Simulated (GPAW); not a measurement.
Computed results, one entry a study.

```xyz
8
Lattice="6.125 0.000 0.000 -3.063 5.305 0.000 0.000 0.000 16.591" Properties=species:S:1:pos:R:3 subject="Screening of a field by IrCl3 monolayer" method="GPAW, PAW setups; slab in vacuum (and 2 further levels or steps)" program="GPAW 26.7.0" settings_of_one_run="mode pw, cutoff 400 eV, PBE, k mesh (6, 6), fermi-dirac smearing, smearing width 0.05 eV, nbands 160, dipole on, probe 4.8 Å, vac 7 Å" cost="9 runs, 48 min in all on 1 thread of Intel Xeon at 2.60GHz (Ice Lake), shared host (the runs of this entry)" notes="This run has no spin polarisation, although Ir can carry a moment. The layer’s cell and atoms come from the relaxation; spin-orbit coupling and temperature are left out." work_function_upper_and_lower_face_fermi_level_placed_in_the_gap_by_the_smearing="5.172 and 5.179 eV" ionisation_energy_from_the_upper_face_highest_filled_level_on_the_mesh="6.15 eV" electron_affinity_from_the_upper_face_lowest_empty_kohn_sham_level_on_the_mesh="4.16 eV" dipole_along_the_normal="0.00127 e Å" induced_dipole_per_field="0.721 e Å per V/Å" out_of_plane_polarisability_per_area_alpha_eps_0_a="4.02 Å"
Cl    3.956    0.000    7.000
Cl   -1.978    3.426    7.000
Cl    1.085    1.878    7.000
Ir    0.000    3.536    8.295
Ir    3.063    1.768    8.295
Cl    2.169    0.000    9.591
Cl   -1.085    1.878    9.591
Cl    1.978    3.426    9.591
```

[Logs are printed without paths, hosts, clocks, repeated set-up lines and the standing remarks that a program may print on its own settings, such as how far it seeks lower states.]

[Hosts, paths, dates, database ids (printed as entryN), source tags and the programs' standing remarks are cut or masked in the printed files.]
